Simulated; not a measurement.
## 1T-TaSSe monolayer in a perpendicular field

Aim: how the 1T-TaSSe monolayer screens a field along its normal, and what the field does to its bands. A positive field points along +c.

Calculated with an electronic-structure code; plane-wave DFT, PBE-D3(BJ), built-in PAW.

### Step 1. Starting point

The cell holds 3 atoms: 1 Se, 1 Ta and 1 S. Cell: a = 3.405 Å, b = 3.405 Å, c = 38.225 Å, α = 90.0°, β = 90.0°, γ = 120.0°. Vacuum lies along c.

### Step 2. Relaxing the slab

The starting cell is a guess, so the in-plane lattice and the atoms are relaxed first, with the slab cut off from its images along the normal.

File input.yaml:

```yaml
crystal:
  lattice:
    - [3.405, 0.0, 0.0]
    - [-1.7025, 2.9488164999, 0.0]
    - [0.0, 0.0, 38.2245384125]
  atoms:
    - { symbol: Se, position: [0.6666666667, 0.3333333333, 0.4525888531] }
    - { symbol: Ta, position: [0.0, 0.0, 0.5028961436], spin: 1.0 }
    - { symbol: S, position: [0.3333333333, 0.6666666667, 0.5474111469] }
  periodic: [true, true, false]
magnetization:
  spin_polarized: true
kpoints:
  mp_grid: { grid: [12, 12, 1] }
hamiltonian:
  xc: pbe
  dispersion: d3bj
scf:
  occupations: { method: fermi_dirac, width: 0.05 }
  convergence: { dr2_threshold: 1.0e-09 }
relax:
  f_tol: 0.004
  max_steps: 90
  cell: {}
output:
  write_potential: true
  write_density: true
  volumetric_format: npy
```

On the command line:

```bash
> dft run input.yaml --threads 2 --pin off --max-ram 3072MiB --backend cpu --events-out ev --progress --plain --runs-dir out
```

Numbers of over 12 decimals in the logs are rounded to 6 here.

The log of the run:

```text
Warning: relax.cell: scf.convergence.dr2_threshold = 1e-9 eV is looser than the 1.6161350882e-10 eV advised for a relaxation that steers and ends on the stress (1e-10 eV for each atom of the cell: 3, times the square of relax.cell.stress_2d_tol = 0.05 N/m over 13.6 Å (the atoms' height at the walk's start and 5 Å past either face), 3.670e-2 GPa, over a crystal's default 0.05). What an SCF threshold leaves in a stress goes as its square root, and in the free energy as the threshold itself, and one threshold admits the most on a small cell: [figures from the program's tests cut] Set scf.convergence.dr2_threshold to 1.6161350882e-10 eV or tighter. [rest of the remark cut]
Engine: dft, x86_64-unknown-linux-gnu
Pseudopotentials: kind: paw
Pseudopotential: Se, paw, valence charge 16, recommended cutoff 420 eV (normal), Se.paw
Pseudopotential: Ta, paw, valence charge 13, recommended cutoff 420 eV (normal), Ta.paw
Pseudopotential: S, paw, valence charge 6, recommended cutoff 420 eV (normal), S.paw
Functional definition: PBE
  parameter kappa = 0.804
  parameter beta = 0.066725
  exchange = pbe_x(kappa = kappa, mu = beta*pi^2/3)
  correlation = pbe_c(beta = beta)
Crystal: 3 atoms, lattice volume = 383.802 Å³
Basis set: ecut = 420 eV, 7495 PW (Γ), exchange–correlation on 48×48×512 points (8 copies of the dense FFT grid, shifted against one another)
Bands: 22, of which v1, the nominal top of the filled ones, is band 18 counted from 1 (17 counted from 0)
Symmetry: 6 space group operations
Space group: P3m1 (ITA 156), of the structure as read, at distance tolerance 7.3e-5 Å
Magnetic group: BNS 156.49 (UNI 1279), of the structure as read, at distance tolerance 7.3e-5 Å
k-points: 19 of 144 (time reversal used)
Non-local potential: Se, projectors of the file, l = 0: 2, l = 1: 2, l = 2: 3, l = 3: 1
Non-local potential: Ta, projectors of the file, l = 0: 3, l = 1: 2, l = 2: 2, l = 3: 1
Non-local potential: S, projectors of the file, l = 0: 2, l = 1: 2, l = 2: 2
PAW form: soft (Blöchl's): semilocal exchange-correlation on the pseudo side does not see the compensation charge
PAW one-centre angular grid: Se, 590 points (default); XC on 64 Gauss nodes
PAW one-centre angular grid: Ta, 590 points (default); XC on 64 Gauss nodes
PAW one-centre angular grid: S, 110 points (default); XC on 64 Gauss nodes
Initial density: superposition of atomic densities (neutral atoms: chi_scale 0, normalization atom)
Starting moments: Σ|m| = 1 μB on 1 of 3 sites
Initial wavefunctions: pseudopotential atomic-orbital guess
Functional: x = pbe(κ = 0.804, μ = 0.219515), c = pbe(β = 0.066725)
SCF iter   1: F=—  HF=-16306.821968 eV  |F-HF|=—  |Δ(HF+E_count)|=         —  Δρ=1.02e-2 (↑1.02e-2 ↓7.66e-3)  dr2=1.85e0  dr2_m=3.87e-2  M=0.482 μB ∫|m|=0.640 μB  β_m=0.30  ethr=3.10e-3  ⟨swp⟩=14.8  Hψ=6375  notcnv=0
Mixer restart at iter 1: flushing history
preconditioner: auto → LDOS  [metal: Δε(μ)=0.061 eV  Ē_g=8.177 eV  σ=0.050 eV  W_gap=0.28  n_scr=22 (ndim 8)  ℏωp=7.8 eV  f_vac=0.797  D(μ)=1.52/eV (n_scr^D=10)]
spin=Collinear: LDOS preconditioning applied to the charge; magnetization (m = ρ↑ − ρ↓) channel mixes plain (no charge-response kernel on spin).
SCF iter   2: F=—  HF=-16306.519440 eV  |F-HF|=—  |Δ(HF+E_count)|=   3.03e-1  Δρ=7.04e-3 (↑7.04e-3 ↓5.14e-3)  dr2=7.92e-1  dr2_m=2.25e-2  M=0.438 μB ∫|m|=0.600 μB  β_m=0.55  ethr=3.10e-3  ⟨swp⟩=2.8  Hψ=1469  notcnv=0  defer=1
preconditioner: auto → Resta (q_TF=auto, 1.830 Å⁻¹)  ε∞=2.0  [insulator: Δε(μ)=0.113 eV  Ē_g=8.004 eV  σ=0.050 eV  W_gap=0.51  n_scr=22 (ndim 8)  ℏωp=7.8 eV  f_vac=0.799  D(μ)=1.44/eV (n_scr^D=10)  ε∞_Penn≈2.0  vacuum switching on, ρ_ref=4.6e-3 e/Å³]
spin=Collinear: Resta preconditioning applied to the charge; magnetization (m = ρ↑ − ρ↓) channel mixes plain (no charge-response kernel on spin).
SCF iter   3: F=—  HF=-16306.435715 eV  |F-HF|=—  |Δ(HF+E_count)|=   8.37e-2  Δρ=2.41e-3 (↑1.87e-3 ↓2.41e-3)  dr2=1.36e-1  dr2_m=3.20e-3  M=0.327 μB ∫|m|=0.457 μB  β_m=0.57  ethr=2.26e-3  ⟨swp⟩=4.1  Hψ=1860  notcnv=0  defer=1
SCF iter   4: F=—  HF=-16306.459732 eV  |F-HF|=—  |Δ(HF+E_count)|=         —  Δρ=2.09e-3 (↑2.06e-3 ↓2.09e-3)  dr2=2.05e-1  dr2_m=1.01e-2  M=0.192 μB ∫|m|=0.274 μB  β_m=0.57  ethr=3.88e-4  ⟨swp⟩=3.7  Hψ=1895  notcnv=0
SCF iter   5: F=—  HF=-16306.498082 eV  |F-HF|=—  |Δ(HF+E_count)|=   3.84e-2  Δρ=2.61e-3 (↑2.61e-3 ↓1.66e-3)  dr2=7.14e-1  dr2_m=2.97e-3  M=0.150 μB ∫|m|=0.201 μB  β_m=0.27  ethr=3.88e-4  ⟨swp⟩=4.0  Hψ=1714  notcnv=0  recentre
SCF iter   6: F=—  HF=-16306.451981 eV  |F-HF|=—  |Δ(HF+E_count)|=   4.61e-2  Δρ=1.69e-3 (↑1.69e-3 ↓1.40e-3)  dr2=8.12e-2  dr2_m=6.26e-3  M=0.167 μB ∫|m|=0.231 μB  β_m=0.24  ethr=3.88e-4  ⟨swp⟩=4.1  Hψ=1710  notcnv=0
SCF iter   7: F=—  HF=-16306.447064 eV  |F-HF|=—  |Δ(HF+E_count)|=   4.92e-3  Δρ=1.07e-3 (↑1.07e-3 ↓9.04e-4)  dr2=5.65e-3  dr2_m=3.14e-3  M=0.139 μB ∫|m|=0.191 μB  β_m=0.56  ethr=2.32e-4  ⟨swp⟩=2.3  Hψ=1237  notcnv=0
SCF iter   8: F=—  HF=-16306.448992 eV  |F-HF|=—  |Δ(HF+E_count)|=   1.93e-3  Δρ=4.17e-4 (↑3.02e-4 ↓4.17e-4)  dr2=1.15e-3  dr2_m=3.12e-4  M=0.068 μB ∫|m|=0.086 μB  β_m=0.55  ethr=1.61e-5  ⟨swp⟩=2.9  Hψ=1669  notcnv=0
SCF iter   9: F=—  HF=-16306.449017 eV  |F-HF|=—  |Δ(HF+E_count)|=   2.52e-5  Δρ=1.64e-4 (↑1.39e-4 ↓1.64e-4)  dr2=8.04e-5  dr2_m=6.52e-5  M=0.036 μB ∫|m|=0.043 μB  β_m=0.77  ethr=3.28e-6  ⟨swp⟩=3.0  Hψ=1600  notcnv=0
SCF iter  10: F=—  HF=-16306.449142 eV  |F-HF|=—  |Δ(HF+E_count)|=   1.25e-4  Δρ=3.70e-5 (↑3.40e-5 ↓3.70e-5)  dr2=7.80e-6  dr2_m=3.94e-6  M=0.006 μB ∫|m|=0.006 μB  β_m=0.87  ethr=2.30e-7  ⟨swp⟩=3.6  Hψ=1963  notcnv=0
SCF iter  11: F=—  HF=-16306.449150 eV  |F-HF|=—  |Δ(HF+E_count)|=   7.86e-6  Δρ=1.37e-5 (↑1.37e-5 ↓7.53e-6)  dr2=2.72e-6  dr2_m=3.04e-7  M=0.001 μB ∫|m|=0.001 μB  β_m=0.93  ethr=2.23e-8  ⟨swp⟩=3.4  Hψ=1828  notcnv=0
SCF iter  12: F=—  HF=-16306.449151 eV  |F-HF|=—  |Δ(HF+E_count)|=   4.50e-7  Δρ=4.20e-6 (↑2.36e-6 ↓4.20e-6)  dr2=4.49e-7  dr2_m=2.31e-8  M=-0.000 μB ∫|m|=0.000 μB  β_m=0.82  ethr=7.77e-9  ⟨swp⟩=2.9  Hψ=1474  notcnv=0
SCF iter  13: F=—  HF=-16306.449151 eV  |F-HF|=—  |Δ(HF+E_count)|=   1.99e-8  Δρ=1.58e-6 (↑8.85e-7 ↓1.58e-6)  dr2=2.17e-8  dr2_m=4.51e-9  M=-0.000 μB ∫|m|=0.000 μB  β_m=0.86  ethr=1.28e-9  ⟨swp⟩=3.4  Hψ=1735  notcnv=0
SCF iter  14: F=—  HF=-16306.449151 eV  |F-HF|=—  |Δ(HF+E_count)|=   5.43e-9  Δρ=4.91e-7 (↑3.54e-7 ↓4.91e-7)  dr2=4.40e-9  dr2_m=3.96e-10  M=-0.000 μB ∫|m|=0.000 μB  β_m=0.80  ethr=6.20e-11  ⟨swp⟩=3.7  Hψ=1946  notcnv=0
[...]
SCF iter   9: F=-16307.024139 eV  HF=-16307.024139 eV  |F-HF|=2.10e-9  |Δ(HF+E_count)|=  5.11e-10  Δρ=1.22e-7 (↑8.79e-8 ↓1.22e-7)  dr2=3.99e-11  dr2_m=2.97e-11  M=-0.000 μB ∫|m|=0.000 μB  ethr=2.36e-12  ⟨swp⟩=8.2  Hψ=5745  notcnv=0
the starting moments were not kept: the SCF closed with an absolute magnetisation of 2.3e-5 μB, where they sum to 1 μB in size (1 site). That is at most 0.1 of that sum. Measured as dr2_m measures the in/out step, that magnetisation stands 6.3e-11 eV from none, at or under the dr2_threshold of 1.0e-9 eV: it is no larger than a step whose dr2_m would equal this threshold.
SCF 3 converged in 9 iterations: F = -16307.024139 eV  dr2 = 3.99e-11
relax step   3: F+E_penalty+E_count = -16307.02413945 eV  Δ(F+E_penalty+E_count) = -8.481e-3 eV  max|allowed force component| = 8.487e-2 eV/Å  Δτ_max = 0.0334 Å  P = +0.198 N/m  Ω = 383.129 Å³  energy of the carried Pulay correction = +1.471e-5 eV  fix = [c, alpha, beta]  reactions: c +0.000 N/m  (9 SCF iters, accepted)
[...]
relax step   4: F+E_penalty+E_count = -16307.02449048 eV  Δ(F+E_penalty+E_count) = -3.510e-4 eV  max|allowed force component| = 4.603e-3 eV/Å  Δτ_max = 0.0049 Å  P = -0.004 N/m  Ω = 383.360 Å³  energy of the carried Pulay correction = +9.668e-6 eV  fix = [c, alpha, beta]  reactions: c -0.000 N/m  (7 SCF iters, accepted)
[...]
relax step   5: F+E_penalty+E_count = -16307.02449119 eV  Δ(F+E_penalty+E_count) = -7.177e-7 eV  max|allowed force component| = 5.183e-5 eV/Å  Δτ_max = 0.0002 Å  P = +0.000 N/m  Ω = 383.364 Å³  energy of the carried Pulay correction = +9.572e-6 eV  fix = [c, alpha, beta]  reactions: c +0.000 N/m  (4 SCF iters, accepted)
Initial wavefunctions: pseudopotential atomic-orbital guess (no wavefunctions were taken with the density)
iter 1 solved again at ethr=1.20e-7 eV; its pass at ethr=3.10e-3 eV (dr2=4.22e-5 eV) is discarded
SCF iter   1: F=—  HF=-16307.024473 eV  |F-HF|=—  |Δ(HF+E_count)|=         —  Δρ=3.69e-7 (↑3.64e-7 ↓3.69e-7)  dr2=1.50e-9  dr2_m=6.23e-12  M=-0.000 μB ∫|m|=0.000 μB  β_m=0.65  ethr=1.20e-7  ⟨swp⟩=6.5  Hψ=10322  notcnv=0
eigensolver tolerance schedule: the retry pair's looser diagonalisation over-reported the residual by 28032.31 of it (diagonalisation noise at an unbounded share of the residual, at the tolerance the schedule requests for it); recorded, not acted on — ethr = c·dr2/N_el stays at c = 1.0e-1
spin=Collinear: LDOS preconditioning applied to the charge; magnetization (m = ρ↑ − ρ↓) channel mixes plain (no charge-response kernel on spin).
SCF iter   2: F=—  HF=-16307.024477 eV  |F-HF|=—  |Δ(HF+E_count)|=   4.38e-6  Δρ=2.36e-7 (↑2.32e-7 ↓2.36e-7)  dr2=1.22e-9  dr2_m=1.84e-12  M=-0.000 μB ∫|m|=0.000 μB  β_m=0.30  ethr=4.30e-12  ⟨swp⟩=6.4  Hψ=3416  notcnv=0
SCF iter   3: F=—  HF=-16307.024477 eV  |F-HF|=—  |Δ(HF+E_count)|=  2.55e-10  Δρ=2.04e-7 (↑2.00e-7 ↓2.04e-7)  dr2=3.28e-10  dr2_m=2.06e-12  M=-0.000 μB ∫|m|=0.000 μB  β_m=0.65  ethr=3.48e-12  ⟨swp⟩=3.1  Hψ=1630  notcnv=0
SCF iter   4: F=-16307.024477 eV  HF=-16307.024477 eV  |F-HF|=7.79e-10  |Δ(HF+E_count)|=  2.18e-10  Δρ=9.03e-8 (↑9.03e-8 ↓8.99e-8)  dr2=1.98e-10  dr2_m=3.67e-13  M=-0.000 μB ∫|m|=0.000 μB  ethr=1.00e-12  ⟨swp⟩=12.7  Hψ=7053  notcnv=0
the starting moments were not kept: the SCF closed with an absolute magnetisation of 2.1e-6 μB, where they sum to 1 μB in size (1 site). That is at most 0.1 of that sum. Measured as dr2_m measures the in/out step, that magnetisation stands 5.5e-13 eV from none, at or under the dr2_threshold of 1.0e-9 eV: it is no larger than a step whose dr2_m would equal this threshold.
SCF 6 converged in 4 iterations: F = -16307.024477 eV  dr2 = 1.98e-10
relax step   6: F+E_penalty+E_count = -16307.02447697 eV  Δ(F+E_penalty+E_count) = +1.423e-5 eV  max|allowed force component| = 5.062e-5 eV/Å  Δτ_max = 0.0000 Å  P = +0.003 N/m  Ω = 383.364 Å³  fix = [c, alpha, beta]  reactions: c +0.000 N/m  stress off target by 2.66e-3 N/m on what of the cell is left free  SCF on the basis re-selected at this cell (its energy is not comparable with the rows above)  (4 SCF iters)
basis re-selected at this cell: Δ(F+E_penalty+E_count) = +1.423e-5 eV, ΔP = +0.002 N/m vs the last step (what re-selecting the basis moved, of the pressure what is left beyond the Pulay correction that the steps carried, after the strain that the cell walked since its last selection, with what the two solves' SCF thresholds leave and, on support functions, any second-order correction that the steps lacked; it is no m [...]
WARN: The output density's exchange-correlation potential varies sharply where the density is thin. Do not read a vacuum level from v_tot or v_xc, or from such a field of the output density. On a cell that repeats whose density bears no net charge and no dipole along the vacuum's axis use v_es (v_loc + v_h of the components); under efield.dipole_correction with no amplitude use v_es + v_field, which holds any externa [...]
SCF converged after 4 iterations
Magnetization: -0.0000 μB (17.5000 up, 17.5000 down)
Absolute magnetization: 0.0000 μB (∫|ρ↑−ρ↓|, with the PAW one-centre terms)
Spin contamination: 0.0000 ħ² per cell (⟨S²⟩ above its minimum at these occupations)
Per-site moments (μB) at R_I (Å): [(1.133282575333661e-7, 1.072098), (-9.289603627393315e-7, 1.018930), (8.455200545703316e-8, 1.018930)]
Free energy (F): -16307.024477 eV
Harris-Foulkes:  -16307.024477 eV  (|F-HF|=7.79e-10)
Internal energy: -16307.010704 eV  (E = F + TS)
E sigma→0 (E₀):  -16307.017590 eV
Entropy (-TS):   -0.013773 eV (-4.591 meV/atom)
Fermi energy:    -4.786804 eV
--- Per-component energies (eV) ---
  E_band       = -1095.500179
  E_kinetic    = 591.621342
  E_local      = -92333.097997  (includes V_loc(G=0)·N_el)
  E_nonlocal   = -553.180350
  E_hartree    = 45744.104650
  E_xc         = -420.257001
  E_vxc        = -390.253493  (∫ρ·V_xc dr)
  E_paw        = -10908.043808  (= ΣΔE_a)
  E_vpaw       = 101.199522  (= ΣTr[D̂ρ^β])
  E_aug_tail   = -0.000432  (compensation charges beyond the density's cutoff)
  E_ewald      = 41572.739335
  E_disp       = -0.896442  (pairwise vdW)
  E_smearing   = -0.013773  (= −TS)
  E_closure    = 0.000000  (closes the sum)
  Σ components = -16307.024477   (vs F -16307.024477, Δ=0.00e0)
--- Forces (eV/Å), atoms counted from 1 ---
  atom   1  Se     0.00000000    -0.00000000     0.00004587
  atom   2  Ta     0.00000000     0.00000000    -0.00004974
  atom   3  S     -0.00000000     0.00000000     0.00000653
  max |Σ_I F_I| component: 2.66e-6 eV/Å
--- 2D stress c σ (N/m, compression-positive) ---
        0.002662      -0.000000       0.000000
       -0.000000       0.002662      -0.000000
        0.000000      -0.000000       0.000000
  P = ½ c Tr σ = 0.0027 N/m
--- Band table (eV; the first three rows and the last of 38) ---
  k-point 0 ↑: bands = [... 14 lower, -7.4790, -5.0796, -5.0796, -4.6380, -4.6380, -4.5441, -0.8780, -0.8151]
  k-point 1 ↑: bands = [... 14 lower, -7.1868, -6.0148, -5.5801, -4.6618, -4.1241, -4.0913, -1.2427, -0.8573]
  k-point 2 ↑: bands = [... 14 lower, -7.4417, -6.8393, -6.1145, -4.9157, -3.6840, -3.5546, -1.6470, -0.8804]
  k-point 18 ↓: bands = [... 14 lower, -8.3602, -8.2834, -8.2690, -3.3739, -3.3116, -3.3088, -0.6246, -0.5147]
  the weakly bound empty levels are not read free of the cell's end (no_gap_told)
--- Relaxed structure (5 steps of the walk, 5 accepted, 1 SCFs on fresh bases) ---
  F+E_penalty+E_count = -16307.02447697 eV   max|allowed force component| = 5.062e-5 eV/Å   (the final SCF, on the basis selected at the relaxed cell)
  cell:  # Å, volume = 383.3640 Å³
    - [3.403057, 0, 0]
    - [-1.701529, 2.947134, 0]
    - [0, 0, 38.2245384125]
  atoms:
    - { symbol: Se, position: [0.666667, 0.333333, 0.458237] }
    - { symbol: Ta, position: [-2.1495346285516322e-19, 0, 0.502747] }
    - { symbol: S, position: [0.333333, 0.666667, 0.541913] }
```

Run time: 63 s. Hardware: 2 threads of Intel Xeon Platinum 8559C (Emerald Rapids), shared host; peak memory 0.8 GiB; 2 min of CPU time.

Step by step:

| step | energy less that of the first step (eV) | largest force component (eV/Å) | volume (Å³) |
| --- | --- | --- | --- |
| 1 | 0.0000 | 2.4656 | 383.80 |
| 2 | -0.5665 | 0.4496 | 380.64 |
| 3 | -0.5750 | 0.0849 | 383.13 |
| 4 | -0.5753 | 0.0046 | 383.36 |
| 5 | -0.5753 | 0.0001 | 383.36 |
| 6* | -0.5753 | 0.0001 | 383.36 |

Relaxation steps marked * repeat the geometry before them on a plane-wave basis chosen anew for their cell, so energy and pressure can jump there.

Forces are held to the 6 operations that the run works with; a distortion that breaks them can't arise in this run.

| cell as run | before | after | change |
| --- | --- | --- | --- |
| a (Å) | 3.405 | 3.403 | -0.1 % |
| b (Å) | 3.405 | 3.403 | -0.1 % |

The atoms that moved most (Å, along periodic axes as changes of fractional coordinates times the final cell, across vacuum about the mean position):

| atom | dx | dy | dz | length |
| --- | --- | --- | --- | --- |
| Se1 | 0.000 | 0.000 | 0.216 | 0.216 |
| S3 | 0.000 | 0.000 | -0.210 | 0.210 |
| Ta2 | 0.000 | 0.000 | -0.006 | 0.006 |

Final coordinates:

```xyz
3
Lattice="3.4031 0.0000 0.0000 -1.7015 2.9471 0.0000 0.0000 0.0000 38.2245" Properties=species:S:1:pos:R:3
Se    1.7015    0.9824   17.5159
Ta    0.0000    0.0000   19.2173
S     0.0000    1.9648   20.7144
```

Numbers from this step:

| Property | Result |
| --- | --- |
| energy at zero smearing | -16307.0176 eV |

The lattice constant a goes from 3.405 to 3.403 Å.

(Part 1 of 2 ends here.)

[Logs are printed without paths, hosts, clocks, repeated set-up lines and the standing remarks that a program may print on its own settings, such as how far it seeks lower states.]

[Hosts, paths, dates, database ids (printed as entryN), source tags and the programs' standing remarks are cut or masked in the printed files.]

[Maps of the electrostatic potential energy from the program leave out the sawtooth potential of an applied field or a dipole correction, so their vacuum need not be flat; planar profiles and work functions include it.]
